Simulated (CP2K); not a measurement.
# Inner-shell spectrum of azetidine, part 2 of 2

Wanted: line positions and strengths at the N K edge of azetidine.

CP2K 2026.2; core excitations of azetidine by linear-response TDDFT with core-valence separation.

So far. Step 4 (GW2X correction, N K edge): Against PBEh(45%) in aug-cc-pVDZ, the leading line moves by +5.12 eV, to 402.79 eV. Step 5 (Another functional, N K edge): Against PBEh(45%) in aug-cc-pVDZ, the leading line moves by +2.15 eV, to 399.82 eV; the strength of N3's goes from 0.0092 to 0.0116. The next line of N3 over the strength cut lies 1.12 eV higher, against 0.99.

## 6. Another basis, N K edge

Level of this step: core excitations by linear-response TDDFT with core-valence separation, all-electron GAPW, PBEh(45%) (CP2K).

Changed: basis from aug-cc-pVDZ to aug-pc-1.

run.inp

```
&GLOBAL
  PROJECT mol
  RUN_TYPE ENERGY
  PRINT_LEVEL LOW
  PREFERRED_DIAG_LIBRARY SCALAPACK
&END GLOBAL
&FORCE_EVAL
  &DFT
    BASIS_SET_FILE_NAME EMSL_BASIS_SETS
    POTENTIAL_FILE_NAME POTENTIAL
    AUTO_BASIS RI_XAS MEDIUM
    CHARGE 0
    &MGRID
      CUTOFF 300
      REL_CUTOFF 50
      NGRIDS 5
    &END MGRID
    &QS
      METHOD GAPW
    &END QS
    &POISSON
      PERIODIC NONE
      PSOLVER WAVELET
    &END POISSON
    &SCF
      SCF_GUESS ATOMIC
      EPS_SCF 1.0E-07
      MAX_SCF 60
    &END SCF
    &XC
      &XC_FUNCTIONAL
        &HYB_GGA_XC_PBEH
          _BETA 0.45
        &END HYB_GGA_XC_PBEH
      &END XC_FUNCTIONAL
      &HF
        FRACTION 0.45
        &MEMORY
          MAX_MEMORY 3600
        &END MEMORY
      &END HF
    &END XC
    &XAS_TDP
      &DONOR_STATES
        DEFINE_EXCITED BY_INDEX
        ATOM_LIST 3
        STATE_TYPES 1s
        N_SEARCH 4
        LOCALIZE
      &END DONOR_STATES
      TAMM_DANCOFF T
      N_EXCITED 30
      GRID N 150 200
      &KERNEL
        RI_REGION 3
        &XC_FUNCTIONAL
          &HYB_GGA_XC_PBEH
            _BETA 0.45
          &END HYB_GGA_XC_PBEH
        &END XC_FUNCTIONAL
        &EXACT_EXCHANGE
          FRACTION 0.45
        &END EXACT_EXCHANGE
      &END KERNEL
    &END XAS_TDP
    &LOCALIZE
    &END LOCALIZE
  &END DFT
  &SUBSYS
    &CELL
      ABC 12 12 12
      PERIODIC NONE
    &END CELL
    &TOPOLOGY
      &CENTER_COORDINATES
      &END CENTER_COORDINATES
    &END TOPOLOGY
    &COORD
      C    -0.011746    0.824383   -0.539582
      C     1.057426   -0.096874    0.097150
      N     0.030246   -1.176999    0.174050
      C    -1.054257   -0.158474    0.050232
      H    -0.049162    1.864621   -0.200102
      H     0.015079    0.796719   -1.634693
      H     1.943510   -0.352186   -0.501633
      H     1.389895    0.278556    1.081666
      H     0.026113   -1.714278    1.043246
      H    -1.451396    0.197983    1.017491
      H    -1.895707   -0.463450   -0.587823
    &END COORD
    &KIND C
      BASIS_SET aug-pc-1
      POTENTIAL ALL
    &END KIND
    &KIND N
      BASIS_SET aug-pc-1
      POTENTIAL ALL
    &END KIND
    &KIND H
      BASIS_SET aug-pc-1
      POTENTIAL ALL
    &END KIND
  &END SUBSYS
&END FORCE_EVAL
```

The run is started by

```
$ OMP_NUM_THREADS=2 cp2k.psmp -i run.inp -o run.out
```

Numbers of over 12 decimals in the logs are rounded to 6 here.

Log:

```text
 [... SCF ...]
 Total energy:                                              -173.029272
 [...]
  # Start of calculations for donor state of type 1s for atom   3 of kind N
    The following localized MO(s) have been associated with the donor state(s)
    based on the overlap with the components of a minimal STO basis:
                                             Spin   MO index     overlap(sum)
                                                1          1          0.99529
    The next best overlap for spin 1 is 0.00000 for MO with index    1
    Mulliken population analysis retricted to the associated MO(s) yields:
                                                  Spin  MO index     charge
                                                     1         1      0.995
    Calculations done:
    First singlet XAS excitation energy (eV):                397.245678
  !===========================================================================!
  !     End of TDDFPT driven X-rays absorption spectroscopy calculations      !
  !===========================================================================!
 ENERGY| Total FORCE_EVAL ( QS ) energy [hartree]           -173.029272
```

It took 40 s on 2 threads of Arm Neoverse V2, shared host; peak memory 1.4 GiB; 68 s of CPU time.

Against PBEh(45%) in aug-cc-pVDZ, the leading line moves by -0.42 eV, to 397.25 eV.

| atom | energy (eV) | states | strength, one atom |
| --- | --- | --- | --- |
| N3 (bonded to 2 C and H) | 397.25 | 1 | 0.0092 |
|  | 398.21 | 1 | 0.0046 |
|  | 398.23 | 1 | 0.0154 |
|  | 399.21 | 1 | 0.0139 |

## 7. Scalar relativity, N K edge

Changed: relativity from none to ZORA.

run.inp

```
&GLOBAL
  PROJECT mol
  RUN_TYPE ENERGY
  PRINT_LEVEL LOW
  PREFERRED_DIAG_LIBRARY SCALAPACK
&END GLOBAL
&FORCE_EVAL
  &DFT
    BASIS_SET_FILE_NAME EMSL_BASIS_SETS
    POTENTIAL_FILE_NAME POTENTIAL
    AUTO_BASIS RI_XAS MEDIUM
    CHARGE 0
    &MGRID
      CUTOFF 300
      REL_CUTOFF 50
      NGRIDS 5
    &END MGRID
    &QS
      METHOD GAPW
    &END QS
    &POISSON
      PERIODIC NONE
      PSOLVER WAVELET
    &END POISSON
    &SCF
      SCF_GUESS ATOMIC
      EPS_SCF 1.0E-07
      MAX_SCF 60
    &END SCF
    &RELATIVISTIC
      METHOD ZORA
      ZORA_TYPE MP
      TRANSFORMATION ATOM
    &END RELATIVISTIC
    &XC
      &XC_FUNCTIONAL
        &HYB_GGA_XC_PBEH
          _BETA 0.45
        &END HYB_GGA_XC_PBEH
      &END XC_FUNCTIONAL
      &HF
        FRACTION 0.45
        &MEMORY
          MAX_MEMORY 3600
        &END MEMORY
      &END HF
    &END XC
    &XAS_TDP
      &DONOR_STATES
        DEFINE_EXCITED BY_INDEX
        ATOM_LIST 3
        STATE_TYPES 1s
        N_SEARCH 4
        LOCALIZE
      &END DONOR_STATES
      TAMM_DANCOFF T
      N_EXCITED 30
      GRID N 150 200
      &KERNEL
        RI_REGION 3
        &XC_FUNCTIONAL
          &HYB_GGA_XC_PBEH
            _BETA 0.45
          &END HYB_GGA_XC_PBEH
        &END XC_FUNCTIONAL
        &EXACT_EXCHANGE
          FRACTION 0.45
        &END EXACT_EXCHANGE
      &END KERNEL
    &END XAS_TDP
    &LOCALIZE
    &END LOCALIZE
  &END DFT
  &SUBSYS
    &CELL
      ABC 12 12 12
      PERIODIC NONE
    &END CELL
    &TOPOLOGY
      &CENTER_COORDINATES
      &END CENTER_COORDINATES
    &END TOPOLOGY
    &COORD
      C    -0.011746    0.824383   -0.539582
      C     1.057426   -0.096874    0.097150
      N     0.030246   -1.176999    0.174050
      C    -1.054257   -0.158474    0.050232
      H    -0.049162    1.864621   -0.200102
      H     0.015079    0.796719   -1.634693
      H     1.943510   -0.352186   -0.501633
      H     1.389895    0.278556    1.081666
      H     0.026113   -1.714278    1.043246
      H    -1.451396    0.197983    1.017491
      H    -1.895707   -0.463450   -0.587823
    &END COORD
    &KIND C
      BASIS_SET aug-cc-pVDZ
      POTENTIAL ALL
    &END KIND
    &KIND N
      BASIS_SET aug-cc-pVDZ
      POTENTIAL ALL
    &END KIND
    &KIND H
      BASIS_SET aug-cc-pVDZ
      POTENTIAL ALL
    &END KIND
  &END SUBSYS
&END FORCE_EVAL
```

Log:

```text
 [... SCF ...]
 Total energy:                                              -173.180785
 [...]
  # Start of calculations for donor state of type 1s for atom   3 of kind N
    The following localized MO(s) have been associated with the donor state(s)
    based on the overlap with the components of a minimal STO basis:
                                             Spin   MO index     overlap(sum)
                                                1          1          0.99120
    The next best overlap for spin 1 is 0.00000 for MO with index    1
    Mulliken population analysis retricted to the associated MO(s) yields:
                                                  Spin  MO index     charge
                                                     1         1      0.991
    Calculations done:
    First singlet XAS excitation energy (eV):                398.224291
  !===========================================================================!
  !     End of TDDFPT driven X-rays absorption spectroscopy calculations      !
  !===========================================================================!
 ENERGY| Total FORCE_EVAL ( QS ) energy [hartree]           -173.180785
```

Wall time 40 s (2 threads); peak memory 1.4 GiB; 69 s of CPU time.

Against PBEh(45%) in aug-cc-pVDZ, the leading line moves by +0.55 eV, to 398.22 eV.

## 8. A changed run, N K edge

In this try the input is made faulty on purpose, to show what that does.

run.inp

```
&GLOBAL
  PROJECT mol
  RUN_TYPE ENERGY
  PRINT_LEVEL LOW
  PREFERRED_DIAG_LIBRARY SCALAPACK
&END GLOBAL
&FORCE_EVAL
  &DFT
    BASIS_SET_FILE_NAME EMSL_BASIS_SETS
    POTENTIAL_FILE_NAME POTENTIAL
    AUTO_BASIS RI_XAS MEDIUM
    CHARGE 0
    &MGRID
      CUTOFF 300
      REL_CUTOFF 50
      NGRIDS 5
    &END MGRID
    &QS
      METHOD GAPW
    &END QS
    &POISSON
      PERIODIC NONE
      PSOLVER WAVELET
    &END POISSON
    &SCF
      SCF_GUESS ATOMIC
      EPS_SCF 1.0E-07
      MAX_SCF 60
    &END SCF
    &XC
      &XC_FUNCTIONAL
        &HYB_GGA_XC_PBEH
          _BETA 0.45
        &END HYB_GGA_XC_PBEH
      &END XC_FUNCTIONAL
      &HF
        FRACTION 0.45
        &MEMORY
          MAX_MEMORY 3600
        &END MEMORY
      &END HF
    &END XC
    &XAS_TDP
      &DONOR_STATES
        DEFINE_EXCITED BY_INDEX
        ATOM_LIST 3
        STATE_TYPES 1s
        N_SEARCH 4
        LOCALIZE
      &END DONOR_STATES
      TAMM_DANCOFF T
      N_EXCITED 30
      GRID N 150 200
      &KERNEL
        RI_REGION 3
        &XC_FUNCTIONAL
          &HYB_GGA_XC_PBEH
            _BETA 0.45
          &END HYB_GGA_XC_PBEH
        &END XC_FUNCTIONAL
        &EXACT_EXCHANGE
          FRACTION 0.45
        &END EXACT_EXCHANGE
      &END KERNEL
    &END XAS_TDP
    &LOCALIZE
    &END LOCALIZE
  &END DFT
  &SUBSYS
    &CELL
      ABC 6 6 6
      PERIODIC NONE
    &END CELL
    &TOPOLOGY
      &CENTER_COORDINATES
      &END CENTER_COORDINATES
    &END TOPOLOGY
    &COORD
      C    -0.011746    0.824383   -0.539582
      C     1.057426   -0.096874    0.097150
      N     0.030246   -1.176999    0.174050
      C    -1.054257   -0.158474    0.050232
      H    -0.049162    1.864621   -0.200102
      H     0.015079    0.796719   -1.634693
      H     1.943510   -0.352186   -0.501633
      H     1.389895    0.278556    1.081666
      H     0.026113   -1.714278    1.043246
      H    -1.451396    0.197983    1.017491
      H    -1.895707   -0.463450   -0.587823
    &END COORD
    &KIND C
      BASIS_SET aug-cc-pVDZ
      POTENTIAL ALL
    &END KIND
    &KIND N
      BASIS_SET aug-cc-pVDZ
      POTENTIAL ALL
    &END KIND
    &KIND H
      BASIS_SET aug-cc-pVDZ
      POTENTIAL ALL
    &END KIND
  &END SUBSYS
&END FORCE_EVAL
```

Log:

```text
[banner, memory and clock lines left out]
 [... set-up lines ...]
 [... banner ...]
 TOTAL NUMBERS AND MAXIMUM NUMBERS
  Total number of            - Atomic kinds:                                   3
                             - Atoms:                                         11
                             - Shell sets:                                    67
                             - Shells:                                        71
                             - Primitive Cartesian functions:                117
                             - Cartesian basis functions:                    163
                             - Spherical basis functions:                    155
  Maximum angular momentum of the orbital basis functions:                     2
 SCF PARAMETERS         Density guess:                                    ATOMIC
                        max_scf:                                              60
                        max_scf_history:                                       0
                        max_diis:                                              4
                        eps_scf:                                        1.00E-07
                        eps_scf_history:                                0.00E+00
                        eps_diis:                                       1.00E-01
                        eps_eigval:                                     1.00E-05
                        level_shift [a.u.]:                             0.000000
                        Mixing method:                           DIRECT_P_MIXING
                        No outer SCF
 Extrapolation method: initial_guess
 Number of electrons:                                                         32
 Number of occupied orbitals:                                                 16
 Number of molecular orbitals:                                                16
 Number of orbital functions:                                                155
 Number of independent orbital functions:                                    155
 SCF WAVEFUNCTION OPTIMIZATION
  Step     Update method      Time    Convergence         Total energy    Change
 *** WARNING in pw/ps_wavelet_methods.F:234 :: Density non-zero on the ***
 *** edges of the unit cell: wrong results in WAVELET solver           ***
     1 P_Mix/Diag. 0.40E+00    6.4     0.67076663      -174.2463076483 -1.74E+02
 *** WARNING in pw/ps_wavelet_methods.F:234 :: Density non-zero on the ***
 *** edges of the unit cell: wrong results in WAVELET solver           ***
     2 P_Mix/Diag. 0.40E+00    0.8     1.57525029      -173.6027753165  6.44E-01
 *** WARNING in pw/ps_wavelet_methods.F:234 :: Density non-zero on the ***
 *** edges of the unit cell: wrong results in WAVELET solver           ***
     3 P_Mix/Diag. 0.40E+00    0.8     1.70895139      -173.3282142549  2.75E-01
 *** WARNING in pw/ps_wavelet_methods.F:234 :: Density non-zero on the ***
 *** edges of the unit cell: wrong results in WAVELET solver           ***
     4 P_Mix/Diag. 0.40E+00    0.8     1.37503659      -173.2057229199  1.22E-01
[...]
*** WARNING in pw/ps_wavelet_methods.F:234 :: Density non-zero on the ***
 *** edges of the unit cell: wrong results in WAVELET solver           ***
    59 P_Mix/Diag. 0.40E+00    0.8     0.19716937      -173.0839034659 -3.31E-07
 *** WARNING in pw/ps_wavelet_methods.F:234 :: Density non-zero on the ***
 *** edges of the unit cell: wrong results in WAVELET solver           ***
    60 P_Mix/Diag. 0.40E+00    0.8     0.19488557      -173.0839037864 -3.20E-07
  Leaving inner SCF loop after reaching    60 steps.
  Electronic density on regular grids:        -24.4888745605        7.5111254395
  Core density on regular grids:               32.0000000000       -0.0000000000
  Hard and soft densities (Lebedev):         -166.8429343926     -159.3318087737
  Total Rho_soft + Rho1_hard - Rho1_soft      -32.0000001793
  Total charge density (r-space):              -0.0000001793
  Total Rho_soft + Rho0_soft (g-space):        -0.0000002333
  Overlap energy of the core charge distribution:               4.33333e-06
  Self energy of the core charge distribution:               -145.011134
  Core Hamiltonian energy:                                    -25.978726
  Hartree energy:                                              56.133394
  Exchange-correlation energy:                                 -6.253906
  Hartree-Fock Exchange energy:                               -11.058840
  GAPW| Exc from hard and soft atomic rho1:                    -8.266345
  GAPW| local Eh = 1 center integrals:                        -32.648350
  Total energy:                                              -173.083904
 *******************************************************************************
 *   ___                                                                       *
 *  /   \                                                                      *
 * [ABORT]                                                                     *
 *  \___/     SCF run NOT converged. To continue the calculation regardless,   *
 *    |             please set the keyword IGNORE_CONVERGENCE_FAILURE.         *
 *  O/|                                                                        *
 * /| |                                                                        *
 * / \                                                            qs_scf.F:702 *
 *******************************************************************************
```

It took 52 s on 2 threads; peak memory 0.7 GiB.

No converged result was reached; the numbers in the log don't describe the system.

The fault put into the input: the box is far too small for the diffuse states.

## 9. The N K edge level by level

| level | exact exchange (%) | N3 (eV) |
| --- | --- | --- |
| PBEh(45%) | 45 | 397.67 |
| BHandHLYP | 50 | 399.82 |
| PBEh(45%) + GW2X | 45 | 402.79 |

Leading lines.

## 10. Results

- N 1s ionisation energy, PBEh(45%) + GW2X: N3 405.07 eV
- N K edge, leading lines, PBEh(45%) + GW2X: N3 402.79 eV

**Reading.** ZORA raises the N K line by 0.55 eV in this basis. At the N K edge the leading line of N3 moves from 397.7 eV (PBEh(45%)) to 399.8 eV (BHandHLYP); with GW2X it lies at 402.8 eV (PBEh(45%)). Lines are vertical, at one geometry, with no vibrational structure. GW2X ionisation energies and lines can be off by 1 to 2 eV either way, and a good line position may hide errors that cancel. These values hold no scalar relativity, about 0.2 eV for N 1s. Rydberg lines, and the discretised continuum above threshold, depend on the basis and the box.

[Banner, clock and machine lines of the logs are left out without a mark of their own.]

[Logs are printed without paths, hosts, clocks, repeated set-up lines and the standing remarks that a program may print on its own settings, such as how far it seeks lower states.]

[Hosts, paths, dates, database ids (printed as entryN), source tags and the programs' standing remarks are cut or masked in the printed files.]
